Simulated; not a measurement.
# Cl on Ag(111): change of the work function, part 2 of 4

Wanted: Δφ(θ) for Cl/Ag(111), starting from the fcc site.

Plane-wave DFT, PBE, built-in PAW.

So far, work function, upper face (eV): step 2 (the clean slab) 4.47.

## 3. The covered slab, k-mesh 4×4×1, coverage 0.111 ML

System of this step: Cl/Ag(111). The cell holds 37 atoms: 36 Ag and 1 Cl. Cell: a = 8.676 Å, b = 8.676 Å, c = 27.081 Å, α = 90.0°, β = 90.0°, γ = 60.0°. Vacuum lies along c.

The clean slab as it ended is repeated in the plane and the adsorbate is set on one face; the cell's size fixes the coverage, and the k-mesh shrinks with it to keep the sampling density about even. Adsorbate and upper layers relax, since the dipole depends on the height.

Contents of input.yaml:

```yaml
crystal:
  lattice:
    - [8.6762002052, 1.0e-10, 0.0]
    - [4.3381001025, 7.5138097861, 0.0]
    - [0.0, 0.0, 27.0807276842]
  atoms:
    - { symbol: Ag, position: [0.0, 0.0, 0.3323396662] }
    - { symbol: Ag, position: [0.1111111111, 0.1111111111, 0.4195368283] }
    - { symbol: Ag, position: [0.2222222222, 0.2222222222, 0.5077427456] }
    - { symbol: Ag, position: [0.0, 0.0, 0.5967801695] }
    - { symbol: Ag, position: [0.0, 0.3333333333, 0.3323396662] }
    - { symbol: Ag, position: [0.1111111111, 0.4444444444, 0.4195368283] }
    - { symbol: Ag, position: [0.2222222222, 0.5555555556, 0.5077427456] }
    - { symbol: Ag, position: [0.0, 0.3333333333, 0.5967801695] }
    - { symbol: Ag, position: [0.0, 0.6666666667, 0.3323396662] }
    - { symbol: Ag, position: [0.1111111111, 0.7777777778, 0.4195368283] }
    - { symbol: Ag, position: [0.2222222222, 0.8888888889, 0.5077427456] }
    - { symbol: Ag, position: [0.0, 0.6666666667, 0.5967801695] }
    - { symbol: Ag, position: [0.3333333333, 0.0, 0.3323396662] }
    - { symbol: Ag, position: [0.4444444444, 0.1111111111, 0.4195368283] }
    - { symbol: Ag, position: [0.5555555556, 0.2222222222, 0.5077427456] }
    - { symbol: Ag, position: [0.3333333333, 0.0, 0.5967801695] }
    - { symbol: Ag, position: [0.3333333333, 0.3333333333, 0.3323396662] }
    - { symbol: Ag, position: [0.4444444444, 0.4444444444, 0.4195368283] }
    - { symbol: Ag, position: [0.5555555556, 0.5555555556, 0.5077427456] }
    - { symbol: Ag, position: [0.3333333333, 0.3333333333, 0.5967801695] }
    - { symbol: Ag, position: [0.3333333333, 0.6666666667, 0.3323396662] }
    - { symbol: Ag, position: [0.4444444444, 0.7777777778, 0.4195368283] }
    - { symbol: Ag, position: [0.5555555556, 0.8888888889, 0.5077427456] }
    - { symbol: Ag, position: [0.3333333333, 0.6666666667, 0.5967801695] }
    - { symbol: Ag, position: [0.6666666667, 0.0, 0.3323396662] }
    - { symbol: Ag, position: [0.7777777778, 0.1111111111, 0.4195368283] }
    - { symbol: Ag, position: [0.8888888889, 0.2222222222, 0.5077427456] }
    - { symbol: Ag, position: [0.6666666667, 0.0, 0.5967801695] }
    - { symbol: Ag, position: [0.6666666667, 0.3333333333, 0.3323396662] }
    - { symbol: Ag, position: [0.7777777778, 0.4444444444, 0.4195368283] }
    - { symbol: Ag, position: [0.8888888889, 0.5555555556, 0.5077427456] }
    - { symbol: Ag, position: [0.6666666667, 0.3333333333, 0.5967801695] }
    - { symbol: Ag, position: [0.6666666667, 0.6666666667, 0.3323396662] }
    - { symbol: Ag, position: [0.7777777778, 0.7777777778, 0.4195368283] }
    - { symbol: Ag, position: [0.8888888889, 0.8888888889, 0.5077427456] }
    - { symbol: Ag, position: [0.6666666667, 0.6666666667, 0.5967801695] }
    - { symbol: Cl, position: [0.1111111111, 0.1111111111, 0.6676603338] }
kpoints:
  mp_grid: { grid: [4, 4, 1] }
hamiltonian:
  xc: pbe
scf:
  occupations: { method: fermi_dirac, width: 0.1 }
  convergence: { dr2_threshold: 1.0e-08 }
efield:
  axis: 3
  dipole_correction: true
  ramp_position: 0.97
  ramp_width: 0.06
relax:
  f_tol: 0.02
  max_steps: 60
  constraints:
    - { sites: [0, 1, 4, 5, 8, 9, 12, 13, 16, 17, 20, 21, 24, 25, 28, 29, 32, 33] }
output:
  write_potential: true
  write_density: true
  volumetric_format: npy
```

Launch:

```console
$ dft run input.yaml --threads 4 --pin off --max-ram 16384MiB --backend cpu --events-out ev --progress --plain --runs-dir out
```

Numbers of over 12 decimals in the logs are rounded to 6 here.

The program printed:

```text
[...]
Crystal: 37 atoms, lattice volume = 1765.428 Å³
Basis set: ecut = 420 eV, 34561 PW (Γ), exchange–correlation on 120×120×384 points (8 copies of the dense FFT grid, shifted against one another)
Bands: 415, of which v1, the nominal top of the filled ones, is band 346 counted from 1 (345 counted from 0)
Symmetry: 6 space group operations
[...]
k-points: 4 of 16 (time reversal used)
[...]
SCF iter   1: F=—  HF=-274334.686910 eV  |F-HF|=—  |Δ(HF+E_count)|=         —  Δρ=1.40e-3  dr2=2.66e-1  ethr=1.77e-3  p=-0.145 e·Å  D=-1.49e-2 V/Å  ΔV_dip=0.40 eV  dr2_dipole=3.87e-2  V_vac-E_F(+/−)=4.80/4.39 eV  ⟨swp⟩=6.2  Hψ=6406  notcnv=0  defer=169
[...]
SCF iter   9: F=-274334.719621 eV  HF=-274334.719621 eV  |F-HF|=1.05e-8  |Δ(HF+E_count)|=   5.59e-8  Δρ=2.91e-7  dr2=2.32e-9  ethr=1.45e-12  p=-0.133 e·Å  D=-1.36e-2 V/Å  ΔV_dip=0.37 eV  dr2_dipole=1.76e-10  V_vac-E_F(+/−)=4.86/4.49 eV  ⟨swp⟩=8.0  Hψ=9545  notcnv=0
SCF 1 converged in 9 iterations: F = -274334.719621 eV  dr2 = 2.32e-9
[...]
relax step   1: F+E_penalty+E_count = -274334.71962118 eV  Δ(F+E_penalty+E_count) = +0.000e0 eV  max|allowed force component| = 9.562e-1 eV/Å  Δτ_max = 0.0000 Å  (9 SCF iters, accepted)
[...]
SCF iter   9: F=-274334.812357 eV  HF=-274334.812357 eV  |F-HF|=8.44e-9  |Δ(HF+E_count)|=   2.44e-8  Δρ=2.68e-7  dr2=1.22e-9  ethr=1.45e-12  p=-0.179 e·Å  D=-1.84e-2 V/Å  ΔV_dip=0.50 eV  dr2_dipole=5.96e-12  V_vac-E_F(+/−)=4.99/4.49 eV  ⟨swp⟩=8.0  Hψ=9607  notcnv=0
SCF 2 converged in 9 iterations: F = -274334.812357 eV  dr2 = 1.22e-9
relax step   2: F+E_penalty+E_count = -274334.81235691 eV  Δ(F+E_penalty+E_count) = -9.274e-2 eV  max|allowed force component| = 1.452e-1 eV/Å  Δτ_max = 0.0994 Å  (9 SCF iters, accepted)
SCF iter   1: F=—  HF=-274334.824606 eV  |F-HF|=—  |Δ(HF+E_count)|=         —  Δρ=3.49e-4  dr2=3.24e-3  ethr=8.09e-6  p=-0.179 e·Å  D=-1.84e-2 V/Å  ΔV_dip=0.50 eV  dr2_dipole=4.19e-4  V_vac-E_F(+/−)=4.99/4.50 eV  ⟨swp⟩=6.0  Hψ=3965  notcnv=0  defer=92
[...]
SCF iter   7: F=-274334.825507 eV  HF=-274334.825507 eV  |F-HF|=2.88e-8  |Δ(HF+E_count)|=   1.32e-7  Δρ=5.83e-7  dr2=8.04e-9  ethr=1.45e-12  p=-0.191 e·Å  D=-1.95e-2 V/Å  ΔV_dip=0.53 eV  dr2_dipole=2.66e-11  V_vac-E_F(+/−)=5.02/4.49 eV  ⟨swp⟩=9.0  Hψ=10240  notcnv=0
SCF 3 converged in 7 iterations: F = -274334.825507 eV  dr2 = 8.04e-9
relax step   3: F+E_penalty+E_count = -274334.82550681 eV  Δ(F+E_penalty+E_count) = -1.315e-2 eV  max|allowed force component| = 6.637e-2 eV/Å  Δτ_max = 0.0258 Å  (7 SCF iters, accepted)
SCF iter   1: F=—  HF=-274334.826594 eV  |F-HF|=—  |Δ(HF+E_count)|=         —  Δρ=1.30e-4  dr2=1.02e-3  ethr=4.79e-7  p=-0.191 e·Å  D=-1.95e-2 V/Å  ΔV_dip=0.53 eV  dr2_dipole=2.36e-4  V_vac-E_F(+/−)=5.02/4.49 eV  ⟨swp⟩=5.0  Hψ=5667  notcnv=0  defer=177
[...]
SCF iter   7: F=-274334.826251 eV  HF=-274334.826251 eV  |F-HF|=7.86e-9  |Δ(HF+E_count)|=   2.65e-8  Δρ=1.93e-7  dr2=1.11e-9  ethr=1.45e-12  p=-0.198 e·Å  D=-2.03e-2 V/Å  ΔV_dip=0.55 eV  dr2_dipole=1.25e-10  V_vac-E_F(+/−)=5.04/4.49 eV  ⟨swp⟩=8.0  Hψ=8966  notcnv=0
SCF 4 converged in 7 iterations: F = -274334.826251 eV  dr2 = 1.11e-9
relax step   4: F+E_penalty+E_count = -274334.82625103 eV  Δ(F+E_penalty+E_count) = -7.442e-4 eV  max|allowed force component| = 1.159e-3 eV/Å  Δτ_max = 0.0158 Å  (7 SCF iters, accepted)
NSCF: frozen V_eff on 4 k-points
[...]
WARN: The output density's exchange-correlation potential varies sharply where the density is thin. Do not read a vacuum level from v_tot or v_xc, or from such a field of the output density. On a cell that repeats whose density bears no net charge and no dipole along the vacuum's axis use v_es (v_loc + v_h of the components); under efield.dipole_correction with no amplitude use v_es + v_field, which holds any externa [...]
SCF converged after 7 iterations
Free energy (F): -274334.826251 eV
[...]
Internal energy: -274334.492959 eV  (E = F + TS)
E sigma→0 (E₀):  -274334.659605 eV
Entropy (-TS):   -0.333292 eV (-9.008 meV/atom)
Fermi energy:    3.069969 eV
Dipole field:    D = -0.020292 V/Å  (p = -0.197972 e·Å, saw-weighted, corrected)
Work function:   Φ+ = 5.0440 eV   Φ− = 4.4945 eV
[...]
--- Forces (eV/Å), atoms counted from 1 ---
  atom   1  Ag    -0.00208522    -0.00120391    -0.16286257
  atom   2  Ag     0.00000000    -0.00000000     0.15688952
  atom   3  Ag    -0.00000044    -0.00000025    -0.00032170
  atom   4  Ag     0.00083773     0.00048367     0.00001953
  atom   5  Ag    -0.00000000     0.00240781    -0.16286257
  atom   6  Ag    -0.00427570    -0.00469056     0.12863631
  atom   7  Ag     0.00037175    -0.00021463     0.00115926
  atom   8  Ag     0.00000000    -0.00096733     0.00001953
  atom   9  Ag     0.00223496    -0.00129036    -0.12880623
  atom  10  Ag     0.00192429     0.00604814     0.12863631
  atom  11  Ag    -0.00000000     0.00000051    -0.00032170
  atom  12  Ag    -0.00011356     0.00006556    -0.00022023
  atom  13  Ag     0.00208522    -0.00120391    -0.16286257
  atom  14  Ag    -0.00619999    -0.00135758     0.12863631
  atom  15  Ag    -0.00000000     0.00042926     0.00115926
  atom  16  Ag    -0.00083773     0.00048367     0.00001953
  atom  17  Ag    -0.00365172    -0.00210832    -0.14212303
  atom  18  Ag     0.00000000    -0.00000000     0.11550006
  atom  19  Ag    -0.00037175    -0.00021463     0.00115926
  atom  20  Ag     0.00063979     0.00036938    -0.00045652
  atom  21  Ag    -0.00000000     0.00421664    -0.14212303
  atom  22  Ag    -0.00192429     0.00604814     0.12863631
  atom  23  Ag     0.00001366    -0.00000789     0.00014750
  atom  24  Ag     0.00000000    -0.00073876    -0.00045652
  atom  25  Ag    -0.00000000     0.00258071    -0.12880623
  atom  26  Ag     0.00619999    -0.00135758     0.12863631
  atom  27  Ag     0.00000044    -0.00000025    -0.00032170
  atom  28  Ag     0.00000000    -0.00013113    -0.00022023
  atom  29  Ag     0.00365172    -0.00210832    -0.14212303
  atom  30  Ag     0.00427570    -0.00469056     0.12863631
  atom  31  Ag    -0.00000000     0.00001578     0.00014750
  atom  32  Ag    -0.00063979     0.00036938    -0.00045652
  atom  33  Ag    -0.00223496    -0.00129036    -0.12880623
  atom  34  Ag     0.00000000    -0.00000000     0.25601280
  atom  35  Ag    -0.00001366    -0.00000789     0.00014750
  atom  36  Ag     0.00011356     0.00006556    -0.00022023
  atom  37  Cl     0.00000000     0.00000000     0.00017474
  max |Σ_I F_I| component: 2.97e-6 eV/Å
--- Band table (eV) ---
  k-point 0: bands = [... 342 lower, 1.4768, 2.2415, 2.6612, 2.6612, 2.6673, 2.8666, 2.8666, 3.0937, ... 65 higher]
  k-point 1: bands = [... 342 lower, 2.0768, 2.3560, 2.4274, 2.5026, 2.8347, 3.5973, 3.6232, 3.8232, ... 65 higher]
  k-point 2: bands = [... 342 lower, 2.8362, 2.8487, 3.0781, 3.1943, 3.2808, 3.5481, 3.5937, 3.6121, ... 65 higher]
  k-point 3: bands = [... 342 lower, 2.9291, 3.0131, 3.0487, 3.4671, 3.4955, 3.5459, 3.6543, 3.6877, ... 65 higher]
--- Relaxed structure (4 steps of the walk, 4 accepted, 0 SCFs on fresh bases) ---
  F+E_penalty+E_count = -274334.82625103 eV   max|allowed force component| = 1.159e-3 eV/Å
  atoms:
    - { symbol: Ag, position: [1.1111113280699718e-11, 1.1111113280699722e-11, 0.332340] }
    - { symbol: Ag, position: [0.111111, 0.111111, 0.419537] }
    - { symbol: Ag, position: [0.221707, 0.221707, 0.508468] }
    - { symbol: Ag, position: [-0.0032473, -0.0032473, 0.597935] }
    - { symbol: Ag, position: [1.1111084274872951e-11, 0.333333, 0.332340] }
    - { symbol: Ag, position: [0.111111, 0.444444, 0.419537] }
    - { symbol: Ag, position: [0.221780, 0.555777, 0.507230] }
    - { symbol: Ag, position: [-0.0032473, 0.339828, 0.597935] }
    - { symbol: Ag, position: [-2.2222224060897133e-11, 0.666667, 0.332340] }
    - { symbol: Ag, position: [0.111111, 0.777778, 0.419537] }
    - { symbol: Ag, position: [0.221707, 0.889920, 0.508468] }
    - { symbol: Ag, position: [0.000103652, 0.666615, 0.596110] }
    - { symbol: Ag, position: [0.333333, 1.1111113280699722e-11, 0.332340] }
    - { symbol: Ag, position: [0.444444, 0.111111, 0.419537] }
    - { symbol: Ag, position: [0.555777, 0.221780, 0.507230] }
    - { symbol: Ag, position: [0.339828, -0.0032473, 0.597935] }
    - { symbol: Ag, position: [0.333333, 0.333333, 0.332340] }
    - { symbol: Ag, position: [0.444444, 0.444444, 0.419537] }
    - { symbol: Ag, position: [0.555777, 0.555777, 0.507230] }
    - { symbol: Ag, position: [0.334666, 0.334666, 0.595782] }
    - { symbol: Ag, position: [0.333333, 0.666667, 0.332340] }
    - { symbol: Ag, position: [0.444444, 0.777778, 0.419537] }
    - { symbol: Ag, position: [0.553511, 0.889911, 0.508101] }
    - { symbol: Ag, position: [0.334666, 0.664002, 0.595782] }
    - { symbol: Ag, position: [0.666667, -2.22222043069289e-11, 0.332340] }
    - { symbol: Ag, position: [0.777778, 0.111111, 0.419537] }
    - { symbol: Ag, position: [0.889920, 0.221707, 0.508468] }
    - { symbol: Ag, position: [0.666615, 0.000103652, 0.596110] }
    - { symbol: Ag, position: [0.666667, 0.333333, 0.332340] }
    - { symbol: Ag, position: [0.777778, 0.444444, 0.419537] }
    - { symbol: Ag, position: [0.889911, 0.553511, 0.508101] }
    - { symbol: Ag, position: [0.664002, 0.334666, 0.595782] }
    - { symbol: Ag, position: [0.666667, 0.666667, 0.332340] }
    - { symbol: Ag, position: [0.777778, 0.777778, 0.419537] }
    - { symbol: Ag, position: [0.889911, 0.889911, 0.508101] }
    - { symbol: Ag, position: [0.666615, 0.666615, 0.596110] }
    - { symbol: Cl, position: [0.111111, 0.111111, 0.672870] }
```

The job ended after 13 min (4 threads of Arm Neoverse V1, shared host; peak memory 12 GiB).

This run has no spin polarisation although its electron count is odd.

The steps of the relaxation:

```csv
step,energy less that of the first step (eV),largest force component (eV/Å)
1,0.0000,0.9562
2,-0.0927,0.1452
3,-0.1059,0.0664
4,-0.1066,0.0012
```

Forces are held to the 6 operations that the run works with; a distortion that breaks them can't arise in this run.

The atoms that moved most (Å):

```csv
atom,dx,dy,dz,length
Cl37,0.000,0.000,0.141,0.141
Ag4,-0.042,-0.024,0.031,0.058
Ag8,0.000,0.049,0.031,0.058
Ag16,0.042,-0.024,0.031,0.058
Ag32,-0.017,0.010,-0.027,0.034
Ag24,0.000,-0.020,-0.027,0.034
Ag20,0.017,0.010,-0.027,0.034
Ag3,-0.007,-0.004,0.020,0.021
```

Final coordinates:

```xyz
37
Lattice="8.6762 0.0000 0.0000 4.3381 7.5138 0.0000 0.0000 0.0000 27.0807" Properties=species:S:1:pos:R:3
Ag    0.0000    0.0000    9.0000
Ag    1.4460    0.8349   11.3614
Ag    2.8854    1.6659   13.7697
Ag   -0.0423   -0.0244   16.1925
Ag    1.4460    2.5046    9.0000
Ag    2.8921    3.3395   11.3614
Ag    4.3352    4.1760   13.7362
Ag    1.4460    2.5534   16.1925
Ag    2.8921    5.0092    9.0000
Ag    4.3381    5.8441   11.3614
Ag    5.7841    6.6867   13.7697
Ag    2.8927    5.0088   16.1431
Ag    2.8921    0.0000    9.0000
Ag    4.3381    0.8349   11.3614
Ag    5.7841    1.6664   13.7362
Ag    2.9343   -0.0244   16.1925
Ag    4.3381    2.5046    9.0000
Ag    5.7841    3.3395   11.3614
Ag    7.2330    4.1760   13.7362
Ag    4.3554    2.5146   16.1342
Ag    5.7841    5.0092    9.0000
Ag    7.2302    5.8441   11.3614
Ag    8.6629    6.6866   13.7597
Ag    5.7841    4.9892   16.1342
Ag    5.7841    0.0000    9.0000
Ag    7.2302    0.8349   11.3614
Ag    8.6829    1.6659   13.7697
Ag    5.7841    0.0008   16.1431
Ag    7.2302    2.5046    9.0000
Ag    8.6762    3.3395   11.3614
Ag   10.1222    4.1590   13.7597
Ag    7.2128    2.5146   16.1342
Ag    8.6762    5.0092    9.0000
Ag   10.1222    5.8441   11.3614
Ag   11.5816    6.6866   13.7597
Ag    8.6755    5.0088   16.1431
Cl    1.4460    0.8349   18.2218
```

This step gave:

| Quantity | Value |
| --- | --- |
| energy at zero smearing | -274334.6596 eV |
| work function, upper face | 5.044 eV |
| work function, lower face | 4.495 eV |
| dipole along the normal | -0.1980 e·Å |
| step between the vacuum levels | 0.5495 eV |

Running mean over 2.361 Å of the planar mean; the ramp of the sawtooth is left out. Electron's electrostatic potential energy less the Fermi level against z:

z (Å), electron's electrostatic potential energy less the Fermi level (eV) and a bar from the least value:
```
        4       4.49 #############################
        5       4.49 ############################
        6       4.42 ############################
        7       3.52 ##########################
        8      -2.21 ##########
        9      -5.81 #
       10      -5.99 
       11      -6.03 
       12      -5.87 
       13      -5.83 #
       14      -5.95 
       15      -5.71 #
       16      -5.87 
       17      -3.59 #######
       18       2.35 #######################
       19       4.08 ###########################
       20       4.91 ##############################
       21       5.04 ##############################
       22       5.04 ##############################
       23       5.04 ##############################
```

The relaxation took 4 steps and lowered the energy by 0.11 eV; the largest force on the free atoms ends at 0.0012 eV/Å.

The covered face has 5.04 eV, +0.57 eV against the clean one; the bare back face has moved by +0.05 eV, a measure of how thin the slab is.

[end of part 2 of 4]

[Logs are printed without paths, hosts, clocks, repeated set-up lines and the standing remarks that a program may print on its own settings, such as how far it seeks lower states.]

[Hosts, paths, dates, database ids (printed as entryN), source tags and the programs' standing remarks are cut or masked in the printed files.]

[Maps of the electrostatic potential energy from the program leave out the sawtooth potential of an applied field or a dipole correction, so their vacuum need not be flat; planar profiles and work functions include it.]
